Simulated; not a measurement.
# 1T-ZnBr2 bilayer (AB) in a perpendicular field

Aim: how the 1T-ZnBr2 bilayer (AB) screens a field along its normal, and what the field does to its bands. A positive field points along +c.

Calculated with an electronic-structure code; plane-wave DFT, PBE-D3(BJ), built-in PAW, in the first sound run; inputs show where later runs differ.

Most raw output is cut from this account.

### Step 1. Starting point

The cell holds 6 atoms: 4 Br and 2 Zn. Cell: a = 3.315 Å, b = 3.315 Å, c = 48.753 Å, α = 90.0°, β = 90.0°, γ = 120.0°. Regions: layer 1: 1T-ZnBr2, 3 atoms (2 Br and 1 Zn); layer 2: 1T-ZnBr2, 3 atoms (2 Br and 1 Zn). Vacuum lies along c.

### Step 2. Relaxing the slab

The starting cell is a guess, so the in-plane lattice and the atoms are relaxed first, with the slab cut off from its images along the normal.

input.yaml

```yaml
crystal:
  lattice:
    - [3.314594, 0.0, 0.0]
    - [-1.657297, 2.8705226072, 0.0]
    - [0.0, 0.0, 48.753265544]
  atoms:
    - { symbol: Br, position: [0.6666666667, 0.3333333333, 0.4092033585] }
    - { symbol: Zn, position: [0.0, 0.0, 0.438192522] }
    - { symbol: Br, position: [0.3333333333, 0.6666666667, 0.4671816855] }
    - { symbol: Br, position: [0.0, 0.0, 0.5328183145] }
    - { symbol: Zn, position: [0.3333333333, 0.6666666667, 0.561807478] }
    - { symbol: Br, position: [0.6666666667, 0.3333333333, 0.5907966415] }
  periodic: [true, true, false]
kpoints:
  mp_grid: { grid: [12, 12, 1] }
hamiltonian:
  xc: pbe
  dispersion: d3bj
scf:
  occupations: { method: fermi_dirac, width: 0.05 }
  convergence: { dr2_threshold: 1.0e-09 }
relax:
  f_tol: 0.004
  max_steps: 90
  cell: {}
output:
  write_potential: true
  write_density: true
  volumetric_format: npy
```

On the command line:

```bash
> dft run input.yaml --threads 4 --pin off --max-ram 12288MiB --backend cpu --events-out ev --progress --plain --runs-dir out
```

Wall time 77 s (4 threads of Arm Neoverse V1, shared host); peak memory 1.2 GiB; 5 min of CPU time.

Relaxation path:

| step | energy less that of the first step (eV) | largest force component (eV/Å) | volume (Å³) |
| --- | --- | --- | --- |
| 1 | 0.0000 | 2.7522 | 463.87 |
| 2 | -2.0606 | 0.6398 | 510.14 |
| 3 | -2.5650 | 0.4250 | 558.15 |
| 4 | -2.6578 | 0.0775 | 586.51 |
| 5 | -2.6719 | 0.0221 | 588.72 |
| 6 | -2.6728 | 0.0044 | 588.46 |
| 7 | -2.6730 | 0.0052 | 588.18 |
| 8 | -2.6730 | 0.0003 | 588.20 |
| 9* | -2.6954 | 0.0047 | 588.20 |
| 10 | -2.6960 | 0.0005 | 591.38 |
| 11 | -2.6960 | 0.0001 | 592.10 |
| 12* | -2.6963 | 0.0002 | 592.10 |

Relaxation steps marked * repeat the geometry before them on a plane-wave basis chosen anew for their cell, so energy and pressure can jump there.

Forces are held to the 12 operations that the run works with; a distortion that breaks them can't arise in this run.

| cell as run | before | after | change |
| --- | --- | --- | --- |
| a (Å) | 3.315 | 3.745 | +13.0 % |
| b (Å) | 3.315 | 3.745 | +13.0 % |

The atoms that moved most (Å, along periodic axes as changes of fractional coordinates times the final cell, across vacuum about the mean position):

| atom | dx | dy | dz | length |
| --- | --- | --- | --- | --- |
| Br6 | 0.000 | 0.000 | 0.194 | 0.194 |
| Br1 | 0.000 | 0.000 | -0.194 | 0.194 |
| Zn2 | 0.000 | 0.000 | -0.116 | 0.116 |
| Zn5 | 0.000 | 0.000 | 0.116 | 0.116 |
| Br4 | 0.000 | 0.000 | 0.042 | 0.042 |
| Br3 | 0.000 | 0.000 | -0.042 | 0.042 |

Final coordinates:

```xyz
6
Lattice="3.7448 0.0000 0.0000 -1.8724 3.2431 0.0000 0.0000 0.0000 48.7533" Properties=species:S:1:pos:R:3
Br    1.8724    1.0810   19.7557
Zn    0.0000    0.0000   21.2476
Br    0.0000    2.1621   22.7346
Br    0.0000    0.0000   26.0187
Zn    0.0000    2.1621   27.5057
Br    1.8724    1.0810   28.9976
```

Numbers from this step:

```
gap on the k-mesh : 3.303 eV
```

The lattice constant a goes from 3.315 to 3.745 Å.

### Step 3. Single point, field 0, start network

A sawtooth potential applies the field, turning back in the middle of the vacuum. With the dipole correction the typed value is the field outside the slab. The induced dipole is small, so the SCF threshold is tight.

The cell differs from the one that the last finished run ended in (c 48.753 → 27.242 Å).

input.yaml

```yaml
crystal:
  lattice:
    - [3.7448151596, 0.0, 0.0]
    - [-1.8724075798, 3.2431050607, 0.0]
    - [0.0, 0.0, 27.2418513756]
  atoms:
    - { symbol: Br, position: [0.6666666667, 0.3333333333, 0.3303740218] }
    - { symbol: Zn, position: [0.0, 0.0, 0.3851383995] }
    - { symbol: Br, position: [0.3333333333, 0.6666666667, 0.4397238611] }
    - { symbol: Br, position: [0.0, 0.0, 0.5602761389] }
    - { symbol: Zn, position: [0.3333333333, 0.6666666667, 0.6148616005] }
    - { symbol: Br, position: [0.6666666667, 0.3333333333, 0.6696259782] }
kpoints:
  mp_grid: { grid: [18, 18, 1] }
  band_path:
    path: [[0, 0, 0], [0.5, 0, 0], [0.33333333, 0.33333333, 0], [0, 0, 0]]
    npoints: 16
hamiltonian:
  xc: pbe
  dispersion: d3bj
scf:
  occupations: { method: fermi_dirac, width: 0.05 }
  convergence: { dr2_threshold: 1.0e-10 }
efield:
  axis: 3
  dipole_correction: true
  ramp_position: 0.97
  ramp_width: 0.06
  amplitude: 0
output:
  dos: { projected: true, e_range: [-6, 5] }
  bader: true
  write_potential: true
  write_density: true
  volumetric_format: npy
  elf: true
```

Run time: 30 s. Hardware: 4 threads; peak memory 0.84 GiB; 2 min of CPU time.

Numbers from this step:

* gap on the k-mesh: 3.298 eV
* dipole along the normal: -3.15e-7 e·Å
* gap along the path: 3.298 eV
* smallest direct gap along the path: 3.422 eV
* ionisation energy, upper face: 6.968 eV
* electron affinity, upper face: 3.670 eV
* gap, the smaller of path and mesh: 3.298 eV

Running mean over a fixed 2.7 Å (it still follows the layers) of the planar mean; the ramp of the sawtooth is left out. The electron's electrostatic potential energy less the Fermi level by z:

| z (Å) | electron's electrostatic potential energy less the Fermi level (eV) |
| --- | --- |
| 3.5 | 5.27 |
| 4.0 | 5.27 |
| 4.5 | 5.27 |
| 5.0 | 5.27 |
| 5.5 | 5.27 |
| 6.0 | 5.24 |
| 6.5 | 5.13 |
| 7.0 | 4.57 |
| 7.5 | 2.58 |
| 8.0 | -0.0962 |
| 8.5 | -2.01 |
| 9.0 | -3.78 |
| 9.5 | -5.53 |
| 10.0 | -5.87 |
| 10.5 | -5.59 |
| 11.0 | -5.90 |
| 11.5 | -5.51 |
| 12.0 | -3.76 |
| 12.5 | -2.04 |
| 13.0 | -0.324 |
| 13.5 | 1.22 |
| 14.0 | 0.601 |
| 14.5 | -1.29 |
| 15.0 | -2.87 |
| 15.5 | -4.73 |
| 16.0 | -5.95 |
| 16.5 | -5.68 |
| 17.0 | -5.67 |
| 17.5 | -5.92 |
| 18.0 | -4.70 |
| 18.5 | -2.82 |
| 19.0 | -1.15 |
| 19.5 | 1.26 |
| 20.0 | 3.81 |
| 20.5 | 4.97 |
| 21.0 | 5.21 |
| 21.5 | 5.26 |
| 22.0 | 5.27 |
| 22.5 | 5.27 |
| 23.0 | 5.27 |
| 23.5 | 5.27 |
| 24.0 | 5.27 |

The density of states has structure finer than the step of the table below, so its rows give means over 0.5 eV, whole bins alone (the curve runs from -6 to 3.59 eV). Peaks (eV: height): -5.83: 10.1, -5.78: 19.9, -5.45: 10.6, -2.39: 20.5, -2.20: 21.4, -2.09: 20.3, -1.89: 20.7.

The density of states by energy, zero at the Fermi level of the run, which the smearing sets inside the gap; means over each step:

| energy (eV) | density of states (states/eV a cell) |
| --- | --- |
| -5.5 | 4.33 |
| -5.0 | 2.60 |
| -4.5 | 3.30 |
| -4.0 | 3.55 |
| -3.5 | 6.84 |
| -3.0 | 4.67 |
| -2.5 | 7.99 |
| -2.0 | 11.2 |
| -1.5 | 0.341 |
| -1.0 | 0 |
| -0.5 | 0 |
| 0.0 | 0 |
| 0.5 | 0 |
| 1.0 | 0 |
| 1.5 | 0.210 |
| 2.0 | 1.91 |
| 2.5 | 5.11 |
| 3.0 | 0.652 |

Projected DOS per atom over height of the atomic layer and energy from the Fermi level. Layers: Br Zn Br Br Zn Br from below.

Ten even steps from '0' (0.00 states/eV) to '9' (2.70 states/eV), each cell a mean:
```
000000
000000
151151
020020
000000
000000
000000
000000
000000
000000
000000
000000
606606
909909
403304
505505
505505
203302
202202
202202
212212
243342
```
Columns: height of the atomic layer (Å) from 9 to 18.2 (not evenly spaced); rows upwards: energy from the Fermi level (eV) from -5.96 to 3.58.

The electronic bands at the labelled points (eV, zero at the Fermi level of the run, which the smearing sets inside the gap):

| point | band 23 | band 24 | band 25 | band 26 | band 27 | band 28 | band 29 | band 30 |
| --- | --- | --- | --- | --- | --- | --- | --- | --- |
| Γ | -1.76 | -1.76 | -1.72 | -1.72 | 1.70 | 2.28 | 3.85 | 3.86 |
| halfway | -2.54 | -2.07 | -1.84 | -1.75 | 2.59 | 2.65 | 4.45 | 4.84 |
| M | -2.39 | -2.02 | -1.99 | -1.89 | 1.60 | 1.92 | 4.44 | 4.80 |
| halfway | -2.42 | -2.39 | -2.21 | -2.05 | 2.15 | 2.42 | 5.27 | 5.64 |
| K | -2.42 | -2.35 | -2.35 | -2.27 | 2.58 | 2.58 | 5.52 | 5.92 |
| halfway | -2.42 | -2.26 | -2.23 | -1.88 | 2.73 | 2.83 | 5.23 | 5.28 |
| Γ | -1.76 | -1.76 | -1.72 | -1.72 | 1.70 | 2.28 | 3.85 | 3.86 |

Valence density in the ca plane at fractional y = 0.000, with atoms of Zn and Br within 0.2 Å of it. It is the smooth field of the valence electrons, not physical close to the nuclei.

Ten steps, logarithmic in the rise over the least value, from '0' (0 e/Å³) to '9' (34 e/Å³), each cell a mean:
```
00000000000000000000002686210000001232221000
00000000000000000000001233100000000223321000
00000000000000000000011111110000000112111000
00000000000000000001111000011100000000000001
00000000000000000001111000111110000000000111
00000000000000000001111000111100000000000011
00000000000000000000111000011100000011110000
00000000000000000000001121100000000122211000
00000000000000000000001465200000001232321000
00000000000000000000002797310000001221232000
```
Columns run along c (16.0 Å, from fractional 0.06 to 0.65 of the cell), rows up along a (3.7 Å). Atoms in or near the plane, at fractional coordinates: Zn at (0.39, 0.00), Br at (0.56, 0.00).

Electrostatic potential energy in the ca plane at fractional y = 0.000, with atoms of Zn and Br within 0.2 Å of it. With pseudopotentials it is smooth inside the atoms' cores, unlike the true potential.

Values in eV, 6 rows by 16 columns, each cell a mean:
```
  5   5   5   5   5   5   4   1 -28 -24   2   4  -2 -43 -18   3
  5   5   5   5   5   5   4   1  -5  -4   1   4   3  -7  -2   1
  5   5   5   5   5   5   3  -1   1   1  -1   3   4   3   0  -2
  5   5   5   5   5   5   3  -1   1   1  -1   3   4   2   0  -1
  5   5   5   5   5   5   4   1 -11  -9   2   4   2 -19  -5   2
  5   5   5   5   5   5   4   1 -33 -28   2   4  -5 -45 -22   3
```
Columns run along c (16.0 Å, from fractional 0.06 to 0.65 of the cell; values clipped at the 3rd and 97th percentile), rows up along a (3.7 Å). Atoms in or near the plane, at fractional coordinates: Zn at (0.39, 0.00), Br at (0.56, 0.00).

ELF in the ca plane at fractional y = 0.000, with atoms of Zn and Br within 0.2 Å of it. It is the smooth field of the valence electrons, not physical close to the nuclei.

Ten even steps from '0' (0.00) to '9' (0.88), each cell a mean:
```
00000000000000000000111000111000059950388400
00000000000000000012221111112210038998997200
00000000000000001245652111245541004899873112
00000000000000013578875212478874001345431114
00000000000000014688986212688886100001111114
00000000000000013678886212588885100122211114
00000000000000002467764111367763002677752113
00000000000000000123431111123320026999985211
00000000000000000000111000111000048974697300
00000000000000000000011000110000069930188410
```
Columns run along c (16.0 Å, from fractional 0.06 to 0.65 of the cell), rows up along a (3.7 Å). Atoms in or near the plane, at fractional coordinates: Zn at (0.39, 0.00), Br at (0.56, 0.00).

The gap is 3.30 eV, with the valence edge 6.97 eV and the conduction edge 3.67 eV under the upper vacuum level.

### Step 4. Atoms held, field 0.03 V/Å

Changes to input.yaml since step 3:

```diff
@@ -28,6 +28,4 @@
   ramp_width: 0.06
-  amplitude: 0
+  amplitude: 0.03
 output:
-  dos: { projected: true, e_range: [-6, 5] }
-  bader: true
   write_potential: true
@@ -35,2 +33 @@
   volumetric_format: npy
-  elf: true
```

The job ended after 21 s (4 threads; peak memory 0.82 GiB).

The dipole is 0.0185 e·Å, and the gap 3.286 eV.

### Step 5. Atoms held, field -0.03 V/Å

Changes to input.yaml since step 4:

```diff
@@ -28,3 +28,3 @@
   ramp_width: 0.06
-  amplitude: 0.03
+  amplitude: -0.03
 output:
```

Wall time 21 s (4 threads); peak memory 0.82 GiB; 81 s of CPU time.

The dipole is -0.0185 e·Å, and the gap 3.286 eV.

### Step 6. Single point, field 0.15 V/Å

Changes to input.yaml since step 5:

```diff
@@ -26,5 +26,5 @@
   dipole_correction: true
-  ramp_position: 0.97
-  ramp_width: 0.06
-  amplitude: -0.03
+  ramp_position: 0.9596
+  ramp_width: 0.0808
+  amplitude: 0.15
 output:
```

The job ended after 22 s (4 threads; peak memory 0.81 GiB; 85 s of CPU time).

The dipole is 0.0923 e·Å, and the gap 3.146 eV.

### Step 7. Single point, field 0.25 V/Å

Changes to input.yaml since step 6:

```diff
@@ -28,3 +28,3 @@
   ramp_width: 0.0808
-  amplitude: 0.15
+  amplitude: 0.25
 output:
```

Wall time 21 s (4 threads); peak memory 0.82 GiB; 82 s of CPU time.

The dipole is 0.154 e·Å, and the gap 2.995 eV.

### Step 8. Atoms held, field -0.25 V/Å

Changes to input.yaml since step 7:

```diff
@@ -28,4 +28,6 @@
   ramp_width: 0.0808
-  amplitude: 0.25
+  amplitude: -0.25
 output:
+  dos: { projected: true, e_range: [-6, 5] }
+  bader: true
   write_potential: true
@@ -33 +35,2 @@
   volumetric_format: npy
+  elf: true
```

The job ended after 31 s (4 threads; peak memory 0.83 GiB).

The dipole is -0.154 e·Å, and the gap 2.995 eV.

### Step 9. Response, atoms held

This step: plane-wave DFT, PBE-D3(BJ), built-in PAW; response to a field along the normal, atoms held.

The dipoles give the slope, and the difference of two potentials shows where the field is screened.

This step gave:

| Quantity | Value |
| --- | --- |
| equivalent conductor thickness p/(ε₀AE) | 9.168 Å |
| distance between the outer atoms | 9.242 Å |

Table of dipole of the cell by applied field:

| applied field (V/Å) | dipole of the cell (e·Å) |
| --- | --- |
| -0.250 | -0.154 |
| -0.030 | -0.0185 |
| 0.000 | -3.1e-7 |
| 0.030 | 0.0185 |
| 0.150 | 0.0923 |
| 0.250 | 0.154 |

Local field over the applied field, running mean. From the potentials at -0.03 and 0.03 V/Å; running mean over 2.5 Å. Local field over applied field against z:

| z (Å) | local field over applied field |
| --- | --- |
| 5 | 0.998 |
| 6 | 0.975 |
| 7 | 0.831 |
| 8 | 0.508 |
| 9 | 0.221 |
| 10 | 0.152 |
| 11 | 0.153 |
| 12 | 0.221 |
| 13 | 0.422 |
| 14 | 0.454 |
| 15 | 0.264 |
| 16 | 0.159 |
| 17 | 0.148 |
| 18 | 0.187 |
| 19 | 0.425 |
| 20 | 0.763 |
| 21 | 0.959 |
| 22 | 0.996 |
| 23 | 1.000 |

Electrons, planar mean, per unit field. Table of induced electron density by z:

| z (Å) | induced electron density (e/Å³ per V/Å) |
| --- | --- |
| 4.5 | 2.5e-6 |
| 5.0 | 9.3e-6 |
| 5.5 | 3.2e-5 |
| 6.0 | 1.1e-4 |
| 6.5 | 3.3e-4 |
| 7.0 | 9.4e-4 |
| 7.5 | 0.00227 |
| 8.0 | 0.00358 |
| 8.5 | 0.00208 |
| 9.0 | 8.7e-4 |
| 9.5 | -3.5e-4 |
| 10.0 | -0.00140 |
| 10.5 | 1.8e-5 |
| 11.0 | 0.00140 |
| 11.5 | 2.7e-4 |
| 12.0 | -8.9e-4 |
| 12.5 | -0.00217 |
| 13.0 | -0.00295 |
| 13.5 | -6.9e-4 |
| 14.0 | 0.00206 |
| 14.5 | 0.00300 |
| 15.0 | 0.00133 |
| 15.5 | 4.5e-4 |
| 16.0 | -0.00121 |
| 16.5 | -7.4e-4 |
| 17.0 | 7.4e-4 |
| 17.5 | 0.00124 |
| 18.0 | -4.7e-4 |
| 18.5 | -0.00127 |
| 19.0 | -0.00325 |
| 19.5 | -0.00307 |
| 20.0 | -0.00148 |
| 20.5 | -5.6e-4 |
| 21.0 | -1.9e-4 |
| 21.5 | -5.9e-5 |
| 22.0 | -1.7e-5 |
| 22.5 | -4.8e-6 |
| 23.0 | -1.3e-6 |

The smaller of the gaps on the path and on the k-mesh, counted as 0 under 0.03 eV; in a wide-gap layer a fall can come from a state in the tilted vacuum. Gap against applied field:

| applied field (V/Å) | gap (eV) |
| --- | --- |
| -0.250 | 3.00 |
| -0.030 | 3.29 |
| 0.000 | 3.30 |
| 0.030 | 3.29 |
| 0.150 | 3.15 |
| 0.250 | 3.00 |

By hand: between -0.03 and 0.03 V/Å the dipole changes by 0.03692 e·Å, a slope of 0.6153 e·Å²/V. A perfect conductor of thickness t has p = ε₀AEt, so t = 180.95 × 0.6153 / 12.145 = 9.17 Å (e/ε₀ = 180.95 V·Å, A in Å²).

The induced dipole is that of a conductor 9.17 Å thick.

### Step 10. Relaxing in the field, field 0.1 V/Å

This step: plane-wave DFT, PBE-D3(BJ), built-in PAW.

Now the atoms may follow the field. A weak field makes forces of meV/Å to tens of meV/Å, so the force tolerance is set well below the usual one.

input.yaml, the sections that differ from step 8:

```yaml
kpoints:
  mp_grid: { grid: [12, 12, 1] }
efield:
  axis: 3
  dipole_correction: true
  ramp_position: 0.9596
  ramp_width: 0.0808
  amplitude: 0.1
relax:
  f_tol: 0.001
  max_steps: 60
output:
  write_potential: true
  write_density: true
  volumetric_format: npy
# crystal, hamiltonian, scf: as in step 8
```

Elapsed: 15 s, on 4 threads; peak memory 0.65 GiB; 59 s of CPU time.

No atom moved by 0.005 Å in the relaxation.

This step gave:

```
gap on the k-mesh       : 3.239 eV
dipole along the normal : 0.06585 e·Å
```

The relaxation took 3 steps and lowered the energy by 2.2e-4 eV; the largest force on the free atoms ends at 4.7e-4 eV/Å.

The dipole is 0.0659 e·Å, and the gap on the mesh 3.239 eV.

### Step 11. Field on, atoms free, field -0.1 V/Å

The opposite sign, again from the field-free geometry; the difference of the two cancels what relaxes without a field.

Changes to input.yaml since step 10:

```diff
@@ -25,3 +25,3 @@
   ramp_width: 0.0808
-  amplitude: 0.1
+  amplitude: -0.1
 relax:
```

Run time: 15 s. Hardware: 4 threads; peak memory 0.64 GiB.

No atom moved by 0.005 Å in the relaxation.

Numbers from this step:

```
dipole along the normal : -0.06585 e·Å
```

The relaxation took 3 steps and lowered the energy by 2.2e-4 eV; the largest force on the free atoms ends at 4.7e-4 eV/Å.

The dipole is -0.0659 e·Å, and the gap on the mesh 3.239 eV.

### Step 12. Response, atoms relaxed

This step: plane-wave DFT, PBE-D3(BJ), built-in PAW; response to a field along the normal, atoms relaxed.

The same analysis on the two relaxed runs holds the ionic part too; their mesh is coarser, so small differences from the held value can come from that.

Numbers from this step:

| Quantity | Value |
| --- | --- |
| equivalent conductor thickness p/(ε₀AE) | 9.812 Å |

The dipole of the cell by applied field:

| applied field (V/Å) | dipole of the cell (e·Å) |
| --- | --- |
| -0.1000 | -0.0659 |
| 0.1000 | 0.0659 |

Local field over the applied field, running mean. From the potentials at -0.1 and 0.1 V/Å; running mean over 2.5 Å. Local field over applied field against z:

| z (Å) | local field over applied field |
| --- | --- |
| 4.5 | 0.999 |
| 5.0 | 0.997 |
| 5.5 | 0.991 |
| 6.0 | 0.972 |
| 6.5 | 0.913 |
| 7.0 | 0.736 |
| 7.5 | 0.627 |
| 8.0 | 0.622 |
| 8.5 | 0.573 |
| 9.0 | 0.287 |
| 9.5 | 0.0764 |
| 10.0 | -0.154 |
| 10.5 | -0.204 |
| 11.0 | -0.141 |
| 11.5 | 0.0824 |
| 12.0 | 0.292 |
| 12.5 | 0.550 |
| 13.0 | 0.493 |
| 13.5 | 0.296 |
| 14.0 | 0.389 |
| 14.5 | 0.554 |
| 15.0 | 0.420 |
| 15.5 | 0.160 |
| 16.0 | -0.00653 |
| 16.5 | -0.200 |
| 17.0 | -0.203 |
| 17.5 | -0.0119 |
| 18.0 | 0.159 |
| 18.5 | 0.433 |
| 19.0 | 0.620 |
| 19.5 | 0.625 |
| 20.0 | 0.649 |
| 20.5 | 0.852 |
| 21.0 | 0.952 |
| 21.5 | 0.985 |
| 22.0 | 0.995 |
| 22.5 | 0.999 |
| 23.0 | 1.000 |

The induced electron density oscillates, so the rows of the table below give means over windows of 2.55 Å about each position, cut where the curve ends. Its maxima inside the range that stand out by 2 % of the span (Å: e/Å³ per V/Å): 8.2: 0.0101, 10.8: 0.101, 14.5: 0.00982, 17.0: 0.104. Its minima: 10.2: -0.104, 12.8: -0.00982, 16.5: -0.101, 19.0: -0.0101.

Electrons, planar mean, per unit field. Induced electron density against z; means over each step:

| z (Å) | induced electron density (e/Å³ per V/Å) |
| --- | --- |
| 5.39 | 9.0e-5 |
| 7.94 | 0.00380 |
| 10.49 | 1.5e-5 |
| 13.04 | -0.00197 |
| 15.59 | -0.0151 |
| 18.14 | 0.0144 |
| 20.69 | -0.00122 |

The induced dipole is that of a conductor 9.81 Å thick.

(Continued in part 2 of 2.)

[Logs are printed without paths, hosts, clocks, repeated set-up lines and the standing remarks that a program may print on its own settings, such as how far it seeks lower states.]

[Hosts, paths, dates, database ids (printed as entryN), source tags and the programs' standing remarks are cut or masked in the printed files.]

[Maps of the electrostatic potential energy from the program leave out the sawtooth potential of an applied field or a dipole correction, so their vacuum need not be flat; planar profiles and work functions include it.]

[The density of states shown here was stored with 400 of the rows of the run's finer table, so its peaks can read low, often by over a quarter, or be missed, and its means over a window can be off by a tenth or more.]
